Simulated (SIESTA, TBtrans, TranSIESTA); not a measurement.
## Transport through 1 layer of Au in Mo(110), on the host's in-plane sites, first of a series

Aim: the trend of the conductance over a series that starts from 1 layer of Au in Mo(110), on the host's in-plane sites. The current runs along the third cell vector; the first and last atoms are layers of the leads.

Method: PBEsol, numerical atomic orbitals (DZP), PseudoDojo norm-conserving files converted to PSML; Green functions with half-infinite leads, in the first sound run; inputs show where later runs differ, in SIESTA 5.4.2, TranSIESTA 5.4.2 and TBtrans 5.4.2.

### Step 1. Starting point

The cell holds 14 atoms: 13 Mo and 1 Au. Cell: a = 3.160 Å, b = 2.737 Å, c = 31.615 Å, α = 90.0°, β = 90.0°, γ = 54.7°. Regions: left electrode layer, 4 atoms (4 Mo); scattering region, 6 atoms (5 Mo and 1 Au); right electrode layer, 4 atoms (4 Mo). The structure's axis is c.

Structure file:

```cif
data_structure
_symmetry_space_group_name_H-M 'P 1'
_symmetry_Int_Tables_number 1
_cell_length_a 3.1600
_cell_length_b 2.7366
_cell_length_c 31.6153
_cell_angle_alpha 90.000
_cell_angle_beta 90.000
_cell_angle_gamma 54.736
_cell_volume 223.23
loop_
_atom_site_label
_atom_site_type_symbol
_atom_site_fract_x
_atom_site_fract_y
_atom_site_fract_z
_atom_site_occupancy
Mo1 Mo 0.00000 0.00000 0.03534 1
Mo2 Mo 0.50000 0.00000 0.10601 1
Mo3 Mo 0.00000 0.00000 0.17669 1
Mo4 Mo 0.50000 0.00000 0.24737 1
Mo5 Mo 0.00000 0.00000 0.31804 1
Mo6 Mo 0.50000 0.00000 0.38872 1
Au7 Au 0.00000 0.00000 0.46466 1
Mo8 Mo 0.50000 0.00000 0.54060 1
Mo9 Mo 0.00000 0.00000 0.61128 1
Mo10 Mo 0.50000 0.00000 0.68196 1
Mo11 Mo 0.00000 0.00000 0.75263 1
Mo12 Mo 0.50000 0.00000 0.82331 1
Mo13 Mo 0.00000 0.00000 0.89399 1
Mo14 Mo 0.50000 0.00000 0.96466 1
```

### Step 2. The electrode

The half-infinite leads enter through self-energies, which come from the Hamiltonian of one bulk principal layer. This run also gives the lead's Fermi level, to which the junction is matched.

ELEC.fdf reads:

```
SystemLabel ELEC
NumberOfAtoms 4
NumberOfSpecies 2
%block ChemicalSpeciesLabel
  1 42 Mo
  2 79 Au
%endblock ChemicalSpeciesLabel
LatticeConstant 1.0 Ang
%block LatticeVectors
  3.160000 0.000000 0.000000
  1.580000 2.234457 0.000000
  0.000000 0.000000 8.937830
%endblock LatticeVectors
AtomicCoordinatesFormat Ang
%block AtomicCoordinatesAndAtomicSpecies
  0.000000 0.000000 1.117229 1
  1.580000 0.000000 3.351686 1
  0.000000 0.000000 5.586144 1
  1.580000 0.000000 7.820601 1
%endblock AtomicCoordinatesAndAtomicSpecies
XC.Functional GGA
XC.Authors PBEsol
PAO.BasisSize DZP
PAO.EnergyShift 0.01 Ry
PAO.SplitNorm 0.15
Mesh.Cutoff 300 Ry
ElectronicTemperature 300 K
Spin non-polarized
MaxSCFIterations 200
SCF.MustConverge true
SCF.DM.Tolerance 0.0001
SCF.H.Tolerance 0.001 eV
SCF.Mixer.Method Pulay
SCF.Mixer.Weight 0.05
SCF.Mixer.History 10
WriteMullikenPop 1
%block kgrid.MonkhorstPack
  8 0 0 0.0
  0 10 0 0.0
  0 0 12 0.0
%endblock kgrid.MonkhorstPack
Diag.ParallelOverK true
TS.HS.Save true
TS.DE.Save true
```

The run is started by

```console
$ OMP_NUM_THREADS=1 mpirun -n 4 siesta ELEC.fdf > s0.lead.out
```

The log of the run:

```text
[set-up: chosen lines alone; mixer, timer, moment and ruler lines and repeats of a warning are left out throughout]
                           *  WELCOME TO SIESTA  *
reinit: Reading from file ELEC.fdf
reinit: System Label: ELEC
Semicore shell(s) with  8 electrons included in the valence for Mo
Semicore shell(s) with  8 electrons included in the valence for Au
%block PAO.Basis                 # Define Basis set
# WARNING: This information might be incomplete!
Mo                    5                    # Species label, number of l-shells
 n=4   0   1                         # n, l, Nzeta
   2.931
   1.000
 n=5   0   2                         # n, l, Nzeta
   7.702      5.772
   1.000      1.000
 n=4   1   1                         # n, l, Nzeta
   3.346
   1.000
 n=5   1   1                         # n, l, Nzeta
   7.702
   1.000
 n=4   2   2                         # n, l, Nzeta
   5.669      3.889
   1.000      1.000
Au                    5                    # Species label, number of l-shells
 n=5   0   1                         # n, l, Nzeta
   2.437
   1.000
 n=6   0   2                         # n, l, Nzeta
   6.081      4.409
   1.000      1.000
 n=5   1   1                         # n, l, Nzeta
   2.873
   1.000
 n=6   1   1                         # n, l, Nzeta
   6.081
   1.000
 n=5   2   2                         # n, l, Nzeta
   4.658      3.122
   1.000      1.000
%endblock PAO.Basis
siesta: System type = bulk
initatomlists: Number of atoms, orbitals, and projectors:      4    76    72
redata: Spin configuration                          = none
redata: Mesh Cutoff                                 =   300.0000 Ry
redata: Max. number of SCF Iter                     =      200
Total number of electrons:    56.000000
siesta: k-grid: Number of k-points = 529
Attempting to read DM from file... Failed...
InitMesh: MESH = 32 x 30 x 100 = 96000
InitMesh: Mesh cutoff (required, used) =   300.000   345.970 Ry
[...]
iscf     Eharris(eV)        E_KS(eV)     FreeEng(eV)     dDmax    Ef(eV) dHmax(eV)
   scf:    1    -7613.504917    -7640.428419    -7640.432751  0.479563 -1.959483  6.773463
   scf:    2    -7642.187900    -7641.316593    -7641.320759  0.044500 -2.091440  6.194711
   scf:    3    -7648.286988    -7645.936948    -7645.943720  0.404200 -3.494055  0.245967
   scf:    4    -7645.901730    -7645.931735    -7645.938738  0.034159 -3.355776  0.403691
   scf:    5    -7645.959018    -7645.948156    -7645.955165  0.017736 -3.469172  0.047317
   scf:    6    -7645.948499    -7645.948335    -7645.955335  0.001055 -3.469541  0.034211
   scf:    7    -7645.948559    -7645.948476    -7645.955465  0.001726 -3.479198  0.000306
   scf:    8    -7645.948476    -7645.948476    -7645.955465  0.000040 -3.478880  0.001022
   scf:    9    -7645.948477    -7645.948476    -7645.955465  0.000050 -3.479271  0.000020
SCF Convergence by DM+H criterion
max |DM_out - DM_in|         :     0.0000504648
max |H_out - H_in|      (eV) :     0.0000203692
SCF cycle converged after 9 iterations
[...]
siesta: E_KS(eV) =            -7645.9485
[...]
Max    0.000004    constrained
[...]
siesta: Final energy (eV):
siesta:  Band Struct. =   -1600.578731
siesta:       Kinetic =    2406.486859
siesta:       Hartree =     963.679515
siesta:         Edftu =       0.000000
siesta:       Eso     =       0.000000
siesta:    Ext. field =       0.000000
siesta:         Exch. =   -1020.142930
siesta:         Corr. =     -92.344182
siesta:     Bulk bias =       0.000000
siesta:   Exch.-corr. =   -1112.487111
siesta:  Ion-electron =   -4776.826553
siesta:       Ion-ion =   -5126.801185
siesta:       Ekinion =       0.000000
siesta: D3 dispersion =       0.000000
siesta:         Total =   -7645.948476
siesta:         Fermi =      -3.479271
[...]
WARNING: BASIS_ENTHALPY and BASIS_HARRIS_ENTHALPY files are deprecated. They will be removed in future releases.
[...]
Mulliken Atomic Populations:
Atom #   charge [q] valence [e]  Species
     1    -0.000000   14.000000  Mo
     2     0.000000   14.000000  Mo
     3    -0.000000   14.000000  Mo
     4     0.000000   14.000000  Mo
--------------------
 Total    -0.000000
[...]
Job completed
Job completed
```

Elapsed: 17 s, on 4 MPI ranks of Arm Neoverse V1, shared host; peak memory 0.77 GiB.

This step gave:

```
free energy                                    : -7645.9555 eV
Fermi energy                                   : -3.479 eV
orbitals                                       : 76
largest coupling past the next principal layer : 0 eV
```

SIESTA lists orbital radii in bohr. The longest on the lead's atoms, 7.70 bohr, is 4.08 Å, so two such orbitals overlap up to 8.15 Å; the nearest atoms of layers two apart are 11.28 Å apart. The projectors of the pseudopotentials let the Hamiltonian reach a little farther than the overlap.

A principal layer may touch only the next one. The stored Hamiltonian has no element past the next layer.

### Step 3. Self-consistent junction, 0 V, 14 atoms, case layers 1

This step: PBEsol, numerical atomic orbitals (DZP), PseudoDojo norm-conserving files converted to PSML; open system by non-equilibrium Green functions (TranSIESTA 5.4.2).

Now the junction itself. A periodic cycle gives a start, then the density is found from Green functions with open boundaries, summed on a complex contour that starts below the deepest valence shell.

DEV.fdf reads:

```
SystemLabel DEV
NumberOfAtoms 14
NumberOfSpecies 2
%block ChemicalSpeciesLabel
  1 42 Mo
  2 79 Au
%endblock ChemicalSpeciesLabel
LatticeConstant 1.0 Ang
%block LatticeVectors
  3.160000 0.000000 0.000000
  1.580000 2.234457 0.000000
  0.000000 0.000000 31.615320
%endblock LatticeVectors
AtomicCoordinatesFormat Ang
%block AtomicCoordinatesAndAtomicSpecies
  0.000000 0.000000 1.117229 1
  1.580000 0.000000 3.351686 1
  0.000000 0.000000 5.586144 1
  1.580000 0.000000 7.820601 1
  0.000000 0.000000 10.055058 1
  1.580000 0.000000 12.289516 1
  0.000000 0.000000 14.690431 2
  1.580000 0.000000 17.091347 1
  0.000000 0.000000 19.325804 1
  1.580000 0.000000 21.560261 1
  0.000000 0.000000 23.794719 1
  1.580000 0.000000 26.029176 1
  0.000000 0.000000 28.263634 1
  1.580000 0.000000 30.498091 1
%endblock AtomicCoordinatesAndAtomicSpecies
XC.Functional GGA
XC.Authors PBEsol
PAO.BasisSize DZP
PAO.EnergyShift 0.01 Ry
PAO.SplitNorm 0.15
Mesh.Cutoff 300 Ry
ElectronicTemperature 300 K
Spin non-polarized
MaxSCFIterations 200
SCF.MustConverge true
SCF.DM.Tolerance 0.002
SCF.H.Tolerance 0.03 eV
TS.SCF.DM.Tolerance 0.0001
TS.SCF.H.Tolerance 2.205e-04 Ry
SCF.Mixer.Method Pulay
SCF.Mixer.Weight 0.05
SCF.Mixer.History 10
WriteMullikenPop 1
%block kgrid.MonkhorstPack
  8 0 0 0.0
  0 10 0 0.0
  0 0 2 0.0
%endblock kgrid.MonkhorstPack
%block TS.Elecs
  Left
  Right
%endblock TS.Elecs
%block TS.Elec.Left
  HS ELEC.TSHS
  DM-init bulk
  chemical-potential Left
  semi-inf-direction -A3
  electrode-position 1
  bulk true
  Eta 0.0001 eV
  Out-of-core true
  tbt.Out-of-core false
%endblock TS.Elec.Left
%block TS.Elec.Right
  HS ELEC.TSHS
  DM-init bulk
  chemical-potential Right
  semi-inf-direction +A3
  electrode-position end -1
  bulk true
  Eta 0.0001 eV
  Out-of-core true
  tbt.Out-of-core false
%endblock TS.Elec.Right
%block TS.ChemPots
  Left
  Right
%endblock TS.ChemPots
%block TS.ChemPot.Left
  mu V/2
  contour.eq
    begin
      C-Left
      T-Left
    end
%endblock TS.ChemPot.Left
%block TS.Contour.C-Left
  part circle
  from -130.0 eV + V/2 to -10 kT + V/2
  points 40
  method g-legendre
%endblock TS.Contour.C-Left
%block TS.Contour.T-Left
  part tail
  from prev to inf
  points 10
  method g-fermi
%endblock TS.Contour.T-Left
%block TS.ChemPot.Right
  mu -V/2
  contour.eq
    begin
      C-Right
      T-Right
    end
%endblock TS.ChemPot.Right
%block TS.Contour.C-Right
  part circle
  from -130.0 eV - V/2 to -10 kT - V/2
  points 40
  method g-legendre
%endblock TS.Contour.C-Right
%block TS.Contour.T-Right
  part tail
  from prev to inf
  points 10
  method g-fermi
%endblock TS.Contour.T-Right
TS.Elecs.Neglect.Principal true
TS.Contours.Eq.Pole 2.5 eV
%block TS.Contours.nEq
  neq
%endblock TS.Contours.nEq
%block TS.Contour.nEq.neq
  part line
  from -|V|/2 - 5 kT to |V|/2 + 5 kT
  delta 0.02 eV
  method mid-rule
%endblock TS.Contour.nEq.neq
Diag.ParallelOverK true
SaveElectrostaticPotential true
DM.UseSaveDM true
SolutionMethod transiesta
TS.Voltage 0 eV
TS.SCF.dQ.Converge false
TS.Contours.nEq.Eta 0.005 eV
```

The run is started by

```console
$ OMP_NUM_THREADS=1 mpirun -n 4 siesta DEV.fdf > s0.scf0.out
```

The log of the run:

```text
[set-up: chosen lines alone; mixer, timer, moment and ruler lines and repeats of a warning are left out throughout]
                           *  WELCOME TO SIESTA  *
reinit: Reading from file DEV.fdf
reinit: System Label: DEV
Semicore shell(s) with  8 electrons included in the valence for Mo
Semicore shell(s) with  8 electrons included in the valence for Au
# WARNING: This information might be incomplete!
siesta: System type = bulk
initatomlists: Number of atoms, orbitals, and projectors:     14   266   259
redata: Spin configuration                          = none
redata: Mesh Cutoff                                 =   300.0000 Ry
redata: Max. number of SCF Iter                     =      200
Total number of electrons:   201.000000
siesta: k-grid: Number of k-points = 93
Electrode: Left has very few k-points in the semi-infinite direction, at least 20 is recommended.
ts: Voltage                                         =    0.0000 Volts
ts: Electronic temperature                          =  300.000000 K
ts: Solution method                                 =    BTD
ts:           >> Electrodes <<
ts: >> Left
ts:   Semi-infinite direction for electrode         = negative wrt. E3
ts:   Chemical shift                                =    0.000000 eV
ts:   Electronic temperature                        =  300.000000 K
ts:   Bulk H, S in electrode region                 =    T
ts: >> Right
ts:   Semi-infinite direction for electrode         = positive wrt. E3
ts:   Chemical shift                                =    0.000000 eV
ts:   Electronic temperature                        =  300.000000 K
ts:   Bulk H, S in electrode region                 =    T
ts:            >> Residual contour <<
ts:    Number of poles                              =   16
ts:          >> Equilibrium contour <<
 Left principal cell is perfect!
 Right principal cell is perfect!
Attempting to read DM, EDM from TSDE file... Failed...
Attempting to read DM from file... Failed...
transiesta: Initialization run using siesta
InitMesh: MESH = 32 x 30 x 384 = 368640
InitMesh: Mesh cutoff (required, used) =   300.000   391.914 Ry
[...]
iscf     Eharris(eV)        E_KS(eV)     FreeEng(eV)     dDmax    Ef(eV) dHmax(eV)
   scf:    1   -27971.567828   -28580.720460   -28580.744346  0.855128 -1.624618295.387211
   scf:    2    34060.218319    -9035.038774    -9035.061759  5.411331 -6.470915**********
   scf:    3   -31165.452456   -28659.385951   -28659.399661  4.864923 -2.154042184.706858
   scf:    4   -28852.889300   -28837.523742   -28837.536379  0.401367 -2.150837 30.278390
   scf:    5   -28831.187925   -28837.977952   -28837.995381  0.163718 -2.322481 57.886364
   scf:    6   -28846.362138   -28842.294584   -28842.312672  0.085824 -2.640206 54.390586
   scf:    7   -28866.252792   -28857.435091   -28857.460789  0.301146 -4.033430 14.521052
   scf:    8   -28853.922492   -28857.454812   -28857.477672  0.081781 -4.359895 18.969294
   scf:    9   -28851.364753   -28855.167049   -28855.191010  0.053129 -4.560120 33.665478
   scf:   10   -28838.376562   -28854.778200   -28854.805108  0.062244 -4.620246 31.811475
   scf:   11   -28830.467917   -28852.803174   -28852.826835  0.098824 -4.538367 35.002579
   scf:   12   -28859.111018   -28856.311427   -28856.335109  0.019438 -4.557846 23.034076
[... 47 further cycles ...]
ts-scf:   36   -35512.273337   -35512.295605   -35512.295605  0.001306 -4.686135  0.064671
ts-q:         D        E1        C1        E2        C2         dQ
ts-q:    88.082    55.078     0.921    55.078     0.920  0.770E-03
ts-scf:   37   -35512.245070   -35512.271129   -35512.271129  0.002327 -4.686135  0.015557
ts-q:    88.082    55.078     0.921    55.078     0.919 -0.968E-04
ts-scf:   38   -35512.252238   -35512.262290   -35512.262290  0.001139 -4.686135  0.032590
ts-q:    88.082    55.078     0.921    55.078     0.919  0.778E-03
ts-scf:   39   -35512.304329   -35512.282715   -35512.282715  0.000290 -4.686135  0.016200
ts-q:    88.082    55.078     0.921    55.078     0.919  0.373E-03
ts-scf:   40   -35512.264693   -35512.273984   -35512.273984  0.000628 -4.686135  0.011680
ts-q:    88.082    55.078     0.921    55.078     0.919 -0.133E-03
ts-scf:   41   -35512.226884   -35512.250788   -35512.250788  0.000734 -4.686135  0.028091
ts-q:    88.082    55.078     0.921    55.078     0.918 -0.307E-03
ts-scf:   42   -35512.238604   -35512.244818   -35512.244818  0.000136 -4.686135  0.022030
ts-q:    88.083    55.078     0.921    55.078     0.918  0.120E-03
ts-scf:   43   -35512.245480   -35512.244855   -35512.244855  0.000368 -4.686135  0.010819
ts-q:    88.083    55.078     0.921    55.078     0.919  0.329E-03
ts-scf:   44   -35512.254781   -35512.249674   -35512.249674  0.000117 -4.686135  0.004224
ts-q:    88.083    55.078     0.921    55.078     0.919  0.268E-03
ts-scf:   45   -35512.241236   -35512.245497   -35512.245497  0.000122 -4.686135  0.006222
ts-q:    88.083    55.078     0.921    55.078     0.919  0.276E-03
ts-scf:   46   -35512.239896   -35512.242691   -35512.242691  0.000108 -4.686135  0.005376
ts-q:    88.083    55.078     0.921    55.078     0.918  0.262E-03
ts-scf:   47   -35512.241743   -35512.242226   -35512.242226  0.000041 -4.686135  0.000619
SCF Convergence by DM+H criterion
max |DM_out - DM_in|         :     0.0000405936
max |H_out - H_in|      (eV) :     0.0006194987
     Q(TS) - Q(dev)          :     0.0002622664
SCF cycle converged after 47 iterations
[...]
siesta: E_KS(eV) =           -28859.0387
[...]
Max    0.368162    constrained
[...]
Max    0.274553    constrained
[...]
transiesta: Charge distribution, target =    201.00000
Total charge                  [Q]  :    201.00026
Device                        [D]  :     88.08270
Left                          [E1] :    55.07804
Left                 / device [C1] :     0.92104
Right                         [E2] :    55.07804
Right                / device [C2] :     0.91848
Other                         [O]  :      0.92196
Excess charge                [dQ]  :  2.62266E-04
[...]
siesta: Final energy (eV):
siesta:  Band Struct. =   -6116.638701
siesta:       Kinetic =    8971.442665
siesta:       Hartree =    3893.425090
siesta:         Edftu =       0.000000
siesta:       Eso     =       0.000000
siesta:    Ext. field =       0.000000
siesta:         Exch. =   -3953.691709
siesta:         Corr. =    -343.781388
siesta:     Bulk bias =       0.000000
siesta:   Exch.-corr. =   -4297.473096
siesta:  Ion-electron =  -18607.991743
siesta:       Ion-ion =  -18818.441623
siesta:       Ekinion =       0.000000
siesta: D3 dispersion =       0.000000
siesta:         Total =  -28859.038706
ts:         E-dN  =       0.000000
ts:     Band Stru =   -2796.365361
ts:       Kinetic =    4169.448074
ts:      Ion-elec =  -20459.200672
ts:         Total =  -35512.242226
siesta:         Fermi =      -4.686135
siesta: Atomic forces (eV/Ang):
siesta:      1   -0.000000    0.000000    0.000803
siesta:      2   -0.000000    0.000000   -0.001829
siesta:      3    0.000001   -0.000002   -0.020428
siesta:      4   -0.000002    0.000000   -0.209976
siesta:      5    0.000000    0.000001    0.265643
siesta:      6    0.000000   -0.000000   -0.262616
siesta:      7   -0.000000    0.000001    0.001782
siesta:      8    0.000000    0.000000    0.261148
siesta:      9   -0.000000   -0.000000   -0.274553
siesta:     10    0.000001    0.000002   -0.137856
siesta:     11   -0.000001   -0.000000    0.368162
siesta:     12    0.000000   -0.000002    0.009839
siesta:     13    0.000000    0.000000    0.001040
siesta:     14    0.000000   -0.000000   -0.000735
siesta: ----------------------------------------
siesta:    Tot   -0.000000    0.000000    0.000425
[...]
WARNING: BASIS_ENTHALPY and BASIS_HARRIS_ENTHALPY files are deprecated. They will be removed in future releases.
[...]
Mulliken Atomic Populations:
Atom #   charge [q] valence [e]  Species
     1    -0.000000   14.000000  Mo
     2    -0.000000   14.000000  Mo
     3    -0.000186   14.000186  Mo
     4     0.000644   13.999356  Mo
     5    -0.003531   14.003531  Mo
     6    -0.042888   14.042888  Mo
     7     0.091673   18.908327  Au
     8    -0.042890   14.042890  Mo
     9    -0.007274   14.007274  Mo
    10     0.002450   13.997550  Mo
    11     0.001655   13.998345  Mo
    12     0.000086   13.999914  Mo
    13    -0.000001   14.000001  Mo
    14     0.000000   14.000000  Mo
--------------------
 Total    -0.000262
[...]
Job completed
Job completed
```

Elapsed: 6.4 min, on 4 MPI ranks; peak memory 1.1 GiB.

Numbers from this step:

```
orbitals                         : 266
excess charge of the open region : 2.62e-4 e
```

The open region is not held to a fixed charge; it ends 2.6e-4 electron over neutrality, which is small.

(Continued in part 2 of 4.)

[Logs are printed without paths, hosts, clocks, repeated set-up lines and the standing remarks that a program may print on its own settings, such as how far it seeks lower states.]

[Hosts, paths, dates, database ids (printed as entryN), source tags and the programs' standing remarks are cut or masked in the printed files.]

[The hand estimate by Mott's formula is printed only where it lies within 25 % of the full integral.]
